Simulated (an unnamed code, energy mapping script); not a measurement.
# MnN in the zinc-blende structure: J from the energies of magnetic orders, part 2 of 3

Aim: the exchange couplings of MnN in the zinc-blende structure from the energies of a few collinear orders, and the ordering temperature that they give.

PBE with U = 4 eV on Mn d, ortho-atomic projectors; plane waves, U on orthogonalised atomic orbitals unless named otherwise, collinear spin, no spin–orbit coupling.

So far. Step 4 (Order 1: parallel, cell A of 4 atoms): The run ends ferromagnetic.

**5. Run 2 (compensated +−; cell A, 4 atoms)**

This order reverses 8 of the 12 neighbours at 3.32 Å, 0 of the 6 neighbours at 4.70 Å and 16 of the 24 neighbours at 5.75 Å, counted for an average magnetic atom.

input.yaml reads:

```yaml
crystal:
  lattice:
    - [0.0, -2.349605873, -2.349605873]
    - [0.0, 2.349605873, -2.349605873]
    - [4.699211746, 0.0, 0.0]
  atoms:
    - { symbol: Mn, position: [0.5, 0.5, 0.5], spin: 4.5 }
    - { symbol: Mn, position: [0.0, 0.0, 0.0], spin: -4.5 }
    - { symbol: "N", position: [0.0, 0.5, 0.75] }
    - { symbol: "N", position: [0.5, 0.0, 0.25] }
magnetization:
  spin_polarized: true
kpoints:
  mp_grid: { grid: [11, 11, 8] }
hamiltonian:
  xc: pbe
  hubbard:
    sites:
      - { species: Mn, l: d, u_eff: 4.0 }
      - { site: 0, l: d, u_eff: 4.0, starting_ns: [{ spin: up, occupation_matrix: mn1_major }, { spin: down, occupation_matrix: mn1_minor }] }
      - { site: 1, l: d, u_eff: 4.0, starting_ns: [{ spin: up, occupation_matrix: mn1_minor }, { spin: down, occupation_matrix: mn1_major }] }
    projectors: ortho-atomic
    occupation_matrices:
      mn1_major:
        matrix:
          - [0.983, 0.0, 0.0, 0.0, 0.0]
          - [0.0, 0.927, 0.0, 0.0, 0.0]
          - [0.0, 0.0, 0.927, 0.0, 0.0]
          - [0.0, 0.0, 0.0, 0.983, 0.0]
          - [0.0, 0.0, 0.0, 0.0, 0.927]
      mn1_minor:
        matrix:
          - [0.052, 0.0, 0.0, 0.0, 0.0]
          - [0.0, 0.131, 0.0, 0.0, 0.0]
          - [0.0, 0.0, 0.131, 0.0, 0.0]
          - [0.0, 0.0, 0.0, 0.052, 0.0]
          - [0.0, 0.0, 0.0, 0.0, 0.131]
scf:
  occupations: { method: fermi_dirac, width: 0.05 }
output:
  eigenvalues: true
  write_density: true
  write_potential: true
  elf: true
  volumetric_format: npy
```

The run is started by

```sh
$ dft run input.yaml --threads 4 --pin off --max-ram 8192MiB --backend cpu --events-out ev --progress --plain --runs-dir out
```

Numbers of over 12 decimals in the logs are rounded to 6 here.

The program printed:

```text
[...]
Crystal: 4 atoms, lattice volume = 51.885 Å³
Basis set: ecut = 420 eV, 1023 PW (Γ)
Bands: 30, of which v1, the nominal top of the filled ones, is band 20 counted from 1 (19 counted from 0)
Symmetry: 8 space group operations
[...]
k-points: 105 of 968 (time reversal used)
[...]
Starting moments: Σ|m| = 9 μB on 2 of 4 sites
Starting magnetic order: antiferromagnet; a translation exchanges its spin sublattices: spin-degenerate at every k-point
[...]
SCF iter   1: F=—  HF=-8561.149859 eV  |F-HF|=—  |Δ(HF+E_count)|=         —  Δρ=4.45e-2 (↑4.45e-2 ↓4.45e-2)  dr2=2.75e0  dr2_m=2.43e-1  M=0.000 μB ∫|m|=8.729 μB  β_m=1.00  ethr=3.10e-3  ⟨swp⟩=4.0  Hψ=10783  notcnv=0  defer=19
[...]
SCF iter  15: F=-8561.442617 eV  HF=-8561.442617 eV  |F-HF|=5.71e-9  |Δ(HF+E_count)|=   9.06e-8  Δρ=7.30e-6 (↑7.30e-6 ↓7.30e-6)  dr2=9.92e-8  dr2_m=8.27e-9  M=0.000 μB ∫|m|=8.773 μB  ethr=2.50e-10  ⟨swp⟩=6.7  Hψ=11033  notcnv=0
SCF 1 converged in 15 iterations: F = -8561.442617 eV  dr2 = 9.92e-8
[...]
SCF converged after 15 iterations
Magnetization: 0.0000 μB (20.0000 up, 20.0000 down)
Absolute magnetization: 8.7824 μB (∫|ρ↑−ρ↓|, with the PAW one-centre terms)
[...]
Per-site moments (μB) at R_I (Å): [(3.546124, 0.839363), (-3.546124, 0.839363), (-9.093915128311619e-17, 0.839363), (-3.489394577861453e-17, 0.839363)]
Free energy (F): -8561.442617 eV
[...]
Internal energy: -8561.421290 eV  (E = F + TS)
E sigma→0 (E₀):  -8561.431953 eV
Entropy (-TS):   -0.021326 eV (-5.332 meV/atom)
Fermi energy:    9.551072 eV
[...]
--- Specified on-site occupations, and those of the state reported ---
  electrons in the specified blocks: 10.4880 specified, 10.6158 found
[...]
--- Band table (eV; the first three rows and the last of 210) ---
  k-point 0 ↑: bands = [... 16 lower, 7.3400, 7.3400, 8.9874, 10.2544, 10.2544, 12.3406, 13.3865, 13.6734, ... 6 higher]
  k-point 1 ↑: bands = [... 16 lower, 7.3183, 7.3183, 9.0193, 10.3137, 10.3137, 12.5516, 13.4123, 13.6720, ... 6 higher]
  k-point 2 ↑: bands = [... 16 lower, 7.2685, 7.2685, 9.1065, 10.4584, 10.4584, 13.0859, 13.4911, 13.6685, ... 6 higher]
  k-point 104 ↓: bands = [... 16 lower, 7.0015, 7.1748, 7.8650, 7.9233, 8.4311, 12.5973, 12.6055, 13.4816, ... 6 higher]
Occupation matrices written to <dir>
```

Run time: 7.5 s. Hardware: 4 threads of Arm Neoverse V1, shared host; peak memory 0.54 GiB; 29 s of CPU time.

Spin moment in the sphere by atom:

| atom | spin moment in the sphere (μB) |
| --- | --- |
| Mn1 | 3.55 |
| Mn2 | -3.55 |
| N3 | 0.00 |
| N4 | 0.00 |

The run ends antiferromagnetic, 306.91 meV a magnetic atom above the parallel order of its cell (energies taken at zero occupation width, not the printed F).

Spin density in the ac plane of the conventional cell at fractional y = 0.000, with atoms of Mn within 0.2 Å of it.

Ten even steps from '0' (-6.8 e/Å³) to '9' (6.9 e/Å³), each cell a mean:
```
13444444444442
44444444444444
44444444444444
44444555554444
44445555554444
44455578655444
44455589655444
44445566555444
44445555554444
44444455544444
44444444444444
34444444444443
02444444444441
```
Columns run along a (4.7 Å), rows up along c (4.7 Å), edges of the conventional cell, whose origin can differ from the input's. Atoms in or near the plane, at fractional coordinates: Mn at (0.50, 0.50), Mn at (0.00, 0.00).

ELF in the ac plane of the conventional cell at fractional y = 0.000, with atoms of Mn within 0.2 Å of it. It is the smooth field of the valence electrons, not physical close to the nuclei.

Values, 13 rows by 14 columns, each cell a mean:
```
0.80 0.62 0.29 0.13 0.13 0.08 0.04 0.03 0.06 0.11 0.14 0.17 0.45 0.74
0.48 0.32 0.18 0.23 0.25 0.16 0.08 0.06 0.11 0.21 0.26 0.18 0.23 0.42
0.16 0.15 0.23 0.37 0.36 0.22 0.11 0.09 0.15 0.29 0.39 0.31 0.17 0.15
0.09 0.15 0.29 0.39 0.32 0.18 0.14 0.15 0.15 0.24 0.38 0.36 0.22 0.11
0.06 0.11 0.22 0.27 0.18 0.22 0.41 0.47 0.31 0.18 0.23 0.26 0.16 0.08
0.03 0.06 0.11 0.14 0.17 0.45 0.73 0.79 0.61 0.28 0.13 0.13 0.08 0.04
0.02 0.04 0.09 0.11 0.19 0.52 0.81 0.86 0.69 0.34 0.12 0.11 0.06 0.03
0.04 0.08 0.16 0.19 0.16 0.34 0.60 0.67 0.48 0.22 0.17 0.18 0.12 0.06
0.08 0.14 0.26 0.34 0.24 0.17 0.25 0.29 0.20 0.19 0.31 0.32 0.20 0.10
0.11 0.15 0.28 0.41 0.36 0.20 0.12 0.11 0.15 0.28 0.41 0.36 0.20 0.12
0.27 0.19 0.19 0.31 0.32 0.20 0.10 0.08 0.14 0.27 0.34 0.25 0.17 0.24
0.66 0.47 0.22 0.17 0.19 0.12 0.06 0.04 0.08 0.16 0.19 0.16 0.33 0.59
0.86 0.69 0.34 0.12 0.11 0.06 0.03 0.02 0.04 0.09 0.11 0.19 0.52 0.81
```
Columns run along a (4.7 Å), rows up along c (4.7 Å), edges of the conventional cell, whose origin can differ from the input's. Atoms in or near the plane, at fractional coordinates: Mn at (0.50, 0.50), Mn at (0.00, 0.00).

**6. Run 3 (parallel; cell B, 4 atoms)**

The parallel order again, as the reference for this cell.

This run holds the same structure in another cell (c 4.699 → 5.755 Å, α 90.0 → 73.2°, β 90.0 → 73.2°, γ 90.0 → 60.0°).

input.yaml reads:

```yaml
crystal:
  lattice:
    - [0.0, -2.349605873, -2.349605873]
    - [-2.349605873, 0.0, -2.349605873]
    - [2.349605873, 2.349605873, -4.699211746]
  atoms:
    - { symbol: Mn, position: [0.5, 0.5, 0.5], spin: 4.5 }
    - { symbol: Mn, position: [0.0, 0.0, 0.0], spin: 4.5 }
    - { symbol: "N", position: [0.125, 0.125, 0.625] }
    - { symbol: "N", position: [0.625, 0.625, 0.125] }
magnetization:
  spin_polarized: true
kpoints:
  mp_grid: { grid: [13, 13, 13] }
hamiltonian:
  xc: pbe
  hubbard:
    sites:
      - { species: Mn, l: d, u_eff: 4.0 }
      - { site: 0, l: d, u_eff: 4.0, starting_ns: [{ spin: up, occupation_matrix: mn1_major }, { spin: down, occupation_matrix: mn1_minor }] }
      - { site: 1, l: d, u_eff: 4.0, starting_ns: [{ spin: up, occupation_matrix: mn1_major }, { spin: down, occupation_matrix: mn1_minor }] }
    projectors: ortho-atomic
    occupation_matrices:
      mn1_major:
        matrix:
          - [0.983, 0.0, 0.0, 0.0, 0.0]
          - [0.0, 0.927, 0.0, 0.0, 0.0]
          - [0.0, 0.0, 0.927, 0.0, 0.0]
          - [0.0, 0.0, 0.0, 0.983, 0.0]
          - [0.0, 0.0, 0.0, 0.0, 0.927]
      mn1_minor:
        matrix:
          - [0.052, 0.0, 0.0, 0.0, 0.0]
          - [0.0, 0.131, 0.0, 0.0, 0.0]
          - [0.0, 0.0, 0.131, 0.0, 0.0]
          - [0.0, 0.0, 0.0, 0.052, 0.0]
          - [0.0, 0.0, 0.0, 0.0, 0.131]
scf:
  occupations: { method: fermi_dirac, width: 0.05 }
output:
  eigenvalues: true
```

The program printed:

```text
[...]
Crystal: 4 atoms, lattice volume = 51.885 Å³
Basis set: ecut = 420 eV, 1033 PW (Γ)
Bands: 30, of which v1, the nominal top of the filled ones, is band 20 counted from 1 (19 counted from 0)
Symmetry: 12 space group operations
[...]
k-points: 231 of 2197 (time reversal used)
[...]
Starting moments: Σ|m| = 9 μB on 2 of 4 sites
[...]
k-point 1 ↑: bands = [... 16 lower, 5.5548, 5.5548, 5.8506, 5.8506, 7.0352, 10.9337, 10.9337, 11.7794, ... 6 higher]
  k-point 2 ↑: bands = [... 16 lower, 5.5495, 5.5495, 5.8145, 5.8145, 7.3341, 10.9951, 10.9951, 11.4706, ... 6 higher]
  k-point 230 ↓: bands = [... 16 lower, 11.9680, 12.0179, 13.2132, 13.2997, 13.5330, 13.6054, 14.3182, 14.3227, ... 6 higher]
Occupation matrices written to <dir>
[key lines of the parts left out:]
SCF converged after 13 iterations
Magnetization: 8.0000 μB (24.0000 up, 16.0000 down)
Free energy (F): -8562.053151 eV
Fermi energy:    10.223017 eV
```

Elapsed: 31 s, on 4 threads; peak memory 0.9 GiB.

The run ends ferromagnetic. For each magnetic atom its energy differs from the parallel run of the first cell by -0.45 meV, an error that one common reference would have brought in.

**7. Run 4 (compensated +−; cell B, 4 atoms)**

This order reverses 6 of the 12 neighbours at 3.32 Å, 6 of the 6 neighbours at 4.70 Å and 12 of the 24 neighbours at 5.75 Å, counted for an average magnetic atom.

input.yaml: that of step 6 with these lines changed.

```diff
@@ -7,3 +7,3 @@
     - { symbol: Mn, position: [0.5, 0.5, 0.5], spin: 4.5 }
-    - { symbol: Mn, position: [0.0, 0.0, 0.0], spin: 4.5 }
+    - { symbol: Mn, position: [0.0, 0.0, 0.0], spin: -4.5 }
     - { symbol: "N", position: [0.125, 0.125, 0.625] }
@@ -20,3 +20,3 @@
       - { site: 0, l: d, u_eff: 4.0, starting_ns: [{ spin: up, occupation_matrix: mn1_major }, { spin: down, occupation_matrix: mn1_minor }] }
-      - { site: 1, l: d, u_eff: 4.0, starting_ns: [{ spin: up, occupation_matrix: mn1_major }, { spin: down, occupation_matrix: mn1_minor }] }
+      - { site: 1, l: d, u_eff: 4.0, starting_ns: [{ spin: up, occupation_matrix: mn1_minor }, { spin: down, occupation_matrix: mn1_major }] }
     projectors: ortho-atomic
```

The program printed:

```text
[...]
Crystal: 4 atoms, lattice volume = 51.885 Å³
Basis set: ecut = 420 eV, 1033 PW (Γ)
Bands: 30, of which v1, the nominal top of the filled ones, is band 20 counted from 1 (19 counted from 0)
Symmetry: 6 space group operations
[...]
k-points: 231 of 2197 (time reversal used)
[...]
Starting moments: Σ|m| = 9 μB on 2 of 4 sites
[...]
k-point 1 ↑: bands = [... 16 lower, 7.4404, 7.4404, 9.7072, 11.3014, 11.3014, 12.4376, 13.5519, 13.5519, ... 6 higher]
  k-point 2 ↑: bands = [... 16 lower, 7.4207, 7.4207, 9.6783, 11.2999, 11.2999, 12.6369, 13.5683, 13.5683, ... 6 higher]
  k-point 230 ↓: bands = [... 16 lower, 6.3922, 7.3665, 8.3649, 8.8215, 8.9571, 12.1900, 13.2336, 13.6464, ... 6 higher]
Occupation matrices written to <dir>
[key lines of the parts left out:]
SCF converged after 16 iterations
Magnetization: 0.0000 μB (20.0000 up, 20.0000 down)
Free energy (F): -8561.668929 eV
Fermi energy:    9.699139 eV
```

It took 15 s on 4 threads; peak memory 0.82 GiB.

The run ends antiferromagnetic, 194.75 meV a magnetic atom above the parallel order of its cell (energies taken at zero occupation width, not the printed F).

**8. Order 5: parallel, cell C of 6 atoms**

The parallel order again, as the reference for this cell.

input.yaml reads:

```yaml
crystal:
  lattice:
    - [0.0, 2.349605873, 2.349605873]
    - [0.0, 2.349605873, -2.349605873]
    - [-7.048817619, -2.349605873, 0.0]
  atoms:
    - { symbol: Mn, position: [0.0, 0.0, 0.0], spin: 4.5 }
    - { symbol: Mn, position: [0.333333333, 0.333333333, 0.666666667], spin: 4.5 }
    - { symbol: Mn, position: [0.666666667, 0.666666667, 0.333333333], spin: 4.5 }
    - { symbol: "N", position: [0.416666667, 0.916666667, 0.833333333] }
    - { symbol: "N", position: [0.75, 0.25, 0.5] }
    - { symbol: "N", position: [0.083333333, 0.583333333, 0.166666667] }
magnetization:
  spin_polarized: true
kpoints:
  mp_grid: { grid: [11, 11, 11] }
hamiltonian:
  xc: pbe
  hubbard:
    sites:
      - { species: Mn, l: d, u_eff: 4.0 }
      - { site: 0, l: d, u_eff: 4.0, starting_ns: [{ spin: up, occupation_matrix: mn1_major }, { spin: down, occupation_matrix: mn1_minor }] }
      - { site: 1, l: d, u_eff: 4.0, starting_ns: [{ spin: up, occupation_matrix: mn1_major }, { spin: down, occupation_matrix: mn1_minor }] }
      - { site: 2, l: d, u_eff: 4.0, starting_ns: [{ spin: up, occupation_matrix: mn1_major }, { spin: down, occupation_matrix: mn1_minor }] }
    projectors: ortho-atomic
    occupation_matrices:
      mn1_major:
        matrix:
          - [0.983, 0.0, 0.0, 0.0, 0.0]
          - [0.0, 0.927, 0.0, 0.0, 0.0]
          - [0.0, 0.0, 0.927, 0.0, 0.0]
          - [0.0, 0.0, 0.0, 0.983, 0.0]
          - [0.0, 0.0, 0.0, 0.0, 0.927]
      mn1_minor:
        matrix:
          - [0.052, 0.0, 0.0, 0.0, 0.0]
          - [0.0, 0.131, 0.0, 0.0, 0.0]
          - [0.0, 0.0, 0.131, 0.0, 0.0]
          - [0.0, 0.0, 0.0, 0.052, 0.0]
          - [0.0, 0.0, 0.0, 0.0, 0.131]
scf:
  occupations: { method: fermi_dirac, width: 0.05 }
output:
  eigenvalues: true
```

The program printed:

```text
[...]
Crystal: 6 atoms, lattice volume = 77.828 Å³
Basis set: ecut = 420 eV, 1531 PW (Γ)
Bands: 45, of which v1, the nominal top of the filled ones, is band 30 counted from 1 (29 counted from 0)
Symmetry: 24 space group operations
[...]
k-points: 126 of 1331 (time reversal used)
[...]
Starting moments: Σ|m| = 13.5 μB on 3 of 6 sites
[...]
k-point 0 ↑: bands = [... 26 lower, 5.5562, 5.5581, 5.8050, 5.8050, 9.4208, 9.4208, 9.8533, 9.8533, ... 11 higher]
  k-point 1 ↑: bands = [... 26 lower, 5.5516, 5.5591, 5.7759, 5.8312, 9.1004, 9.5749, 9.5749, 9.7320, ... 11 higher]
  k-point 2 ↑: bands = [... 26 lower, 5.5328, 5.5679, 5.7449, 5.8535, 8.7868, 9.3252, 9.3252, 10.0242, ... 11 higher]
  k-point 125 ↓: bands = [... 26 lower, 11.6303, 13.0748, 13.0748, 13.7670, 13.7670, 13.7737, 13.8735, 13.8750, ... 11 higher]
Occupation matrices written to <dir>
[key lines of the parts left out:]
SCF converged after 13 iterations
Magnetization: 12.0000 μB (36.0000 up, 24.0000 down)
Free energy (F): -12843.078128 eV
Fermi energy:    10.213397 eV
```

Elapsed: 32 s, on 4 threads; peak memory 0.88 GiB; 2.1 min of CPU time.

The run ends ferromagnetic. For each magnetic atom its energy differs from the parallel run of the first cell by 0.31 meV, an error that one common reference would have brought in.

**9. Uncompensated ++− start in cell C (6 atoms)**

This order reverses 5.33 of the 12 neighbours at 3.32 Å, 1.33 of the 6 neighbours at 4.70 Å and 16 of the 24 neighbours at 5.75 Å, counted for an average magnetic atom.

input.yaml: that of step 8 with these lines changed.

```diff
@@ -8,3 +8,3 @@
     - { symbol: Mn, position: [0.333333333, 0.333333333, 0.666666667], spin: 4.5 }
-    - { symbol: Mn, position: [0.666666667, 0.666666667, 0.333333333], spin: 4.5 }
+    - { symbol: Mn, position: [0.666666667, 0.666666667, 0.333333333], spin: -4.5 }
     - { symbol: "N", position: [0.416666667, 0.916666667, 0.833333333] }
@@ -23,3 +23,3 @@
       - { site: 1, l: d, u_eff: 4.0, starting_ns: [{ spin: up, occupation_matrix: mn1_major }, { spin: down, occupation_matrix: mn1_minor }] }
-      - { site: 2, l: d, u_eff: 4.0, starting_ns: [{ spin: up, occupation_matrix: mn1_major }, { spin: down, occupation_matrix: mn1_minor }] }
+      - { site: 2, l: d, u_eff: 4.0, starting_ns: [{ spin: up, occupation_matrix: mn1_minor }, { spin: down, occupation_matrix: mn1_major }] }
     projectors: ortho-atomic
```

The program printed:

```text
[...]
Crystal: 6 atoms, lattice volume = 77.828 Å³
Basis set: ecut = 420 eV, 1531 PW (Γ)
Bands: 45, of which v1, the nominal top of the filled ones, is band 30 counted from 1 (29 counted from 0)
Symmetry: 8 space group operations
[...]
k-points: 126 of 1331 (time reversal used)
[...]
Starting moments: Σ|m| = 13.5 μB on 3 of 6 sites
[...]
k-point 1 ↑: bands = [... 26 lower, 7.4376, 7.4376, 8.5994, 9.7996, 9.7996, 10.7544, 11.1079, 11.1079, ... 11 higher]
  k-point 2 ↑: bands = [... 26 lower, 7.4487, 7.4487, 8.5267, 9.7483, 9.7483, 10.6948, 11.1579, 11.1579, ... 11 higher]
  k-point 125 ↓: bands = [... 26 lower, 7.9894, 8.4629, 8.4978, 11.3056, 12.5136, 12.5138, 13.0576, 13.1957, ... 11 higher]
Occupation matrices written to <dir>
[key lines of the parts left out:]
SCF converged after 19 iterations
Magnetization: 3.6215 μB (31.8107 up, 28.1893 down)
Free energy (F): -12842.538522 eV
Fermi energy:    9.789917 eV
```

The job ended after 41 s (4 threads; peak memory 0.93 GiB; 2.6 min of CPU time).

The run ends ferrimagnetic, 181.12 meV a magnetic atom above the parallel order of its cell (energies taken at zero occupation width, not the printed F).

**10. Run 7 (parallel; cell D, 6 atoms)**

A new cell needs its own zero of energy.

This run holds the same structure in another cell (b 3.323 → 4.699 Å, c 7.430 → 5.755 Å, α 102.9 → 114.1°, β 102.9 → 106.8°).

input.yaml reads:

```yaml
crystal:
  lattice:
    - [0.0, -2.349605873, -2.349605873]
    - [-4.699211746, 0.0, 0.0]
    - [2.349605873, 4.699211746, -2.349605873]
  atoms:
    - { symbol: Mn, position: [0.666666667, 0.666666667, 0.333333333], spin: 4.5 }
    - { symbol: Mn, position: [0.333333333, 0.333333333, 0.666666667], spin: 4.5 }
    - { symbol: Mn, position: [0.0, 0.0, 0.0], spin: 4.5 }
    - { symbol: "N", position: [0.166666667, 0.416666667, 0.333333333] }
    - { symbol: "N", position: [0.833333333, 0.083333333, 0.666666667] }
    - { symbol: "N", position: [0.5, 0.75, 0.0] }
magnetization:
  spin_polarized: true
kpoints:
  mp_grid: { grid: [11, 11, 11] }
hamiltonian:
  xc: pbe
  hubbard:
    sites:
      - { species: Mn, l: d, u_eff: 4.0 }
      - { site: 0, l: d, u_eff: 4.0, starting_ns: [{ spin: up, occupation_matrix: mn1_major }, { spin: down, occupation_matrix: mn1_minor }] }
      - { site: 1, l: d, u_eff: 4.0, starting_ns: [{ spin: up, occupation_matrix: mn1_major }, { spin: down, occupation_matrix: mn1_minor }] }
      - { site: 2, l: d, u_eff: 4.0, starting_ns: [{ spin: up, occupation_matrix: mn1_major }, { spin: down, occupation_matrix: mn1_minor }] }
    projectors: ortho-atomic
    occupation_matrices:
      mn1_major:
        matrix:
          - [0.983, 0.0, 0.0, 0.0, 0.0]
          - [0.0, 0.927, 0.0, 0.0, 0.0]
          - [0.0, 0.0, 0.927, 0.0, 0.0]
          - [0.0, 0.0, 0.0, 0.983, 0.0]
          - [0.0, 0.0, 0.0, 0.0, 0.927]
      mn1_minor:
        matrix:
          - [0.052, 0.0, 0.0, 0.0, 0.0]
          - [0.0, 0.131, 0.0, 0.0, 0.0]
          - [0.0, 0.0, 0.131, 0.0, 0.0]
          - [0.0, 0.0, 0.0, 0.052, 0.0]
          - [0.0, 0.0, 0.0, 0.0, 0.131]
scf:
  occupations: { method: fermi_dirac, width: 0.05 }
output:
  eigenvalues: true
```

The program printed:

```text
[...]
Crystal: 6 atoms, lattice volume = 77.828 Å³
Basis set: ecut = 420 eV, 1543 PW (Γ)
Bands: 45, of which v1, the nominal top of the filled ones, is band 30 counted from 1 (29 counted from 0)
Symmetry: 12 space group operations
[...]
k-points: 216 of 1331 (time reversal used)
[...]
Starting moments: Σ|m| = 13.5 μB on 3 of 6 sites
[...]
k-point 0 ↑: bands = [... 26 lower, 5.7114, 5.7114, 6.2582, 6.2582, 7.3668, 7.3668, 8.5380, 8.5380, ... 11 higher]
  k-point 1 ↑: bands = [... 26 lower, 5.6389, 5.7778, 6.1705, 6.5122, 7.0593, 7.7186, 8.5429, 8.6489, ... 11 higher]
  k-point 2 ↑: bands = [... 26 lower, 5.5681, 5.8318, 6.1266, 6.5729, 7.1153, 8.1083, 8.6106, 8.9062, ... 11 higher]
  k-point 215 ↓: bands = [... 26 lower, 13.1001, 13.1001, 13.1268, 13.5598, 13.5605, 13.6853, 13.6853, 14.2388, ... 11 higher]
Occupation matrices written to <dir>
[key lines of the parts left out:]
SCF converged after 13 iterations
Magnetization: 12.0000 μB (36.0000 up, 24.0000 down)
Free energy (F): -12843.078816 eV
Fermi energy:    10.212700 eV
```

Elapsed: 56 s, on 4 threads; peak memory 1.3 GiB; 3.7 min of CPU time.

The run ends ferromagnetic. For each magnetic atom its energy differs from the parallel run of the first cell by 0.02 meV, an error that one common reference would have brought in.

[end of part 2 of 3]

[Logs and program files are shortened in this print: banners, set-up blocks, solver, clock and traceback lines can be left out without a mark of their own.]

[Logs are printed without paths, hosts, clocks, repeated set-up lines and the standing remarks that a program may print on its own settings, such as how far it seeks lower states.]

[Hosts, paths, dates, database ids (printed as entryN), source tags and the programs' standing remarks are cut or masked in the printed files.]

[Where a cell is said to come from a database of computed structures, the database is the Materials Project.]
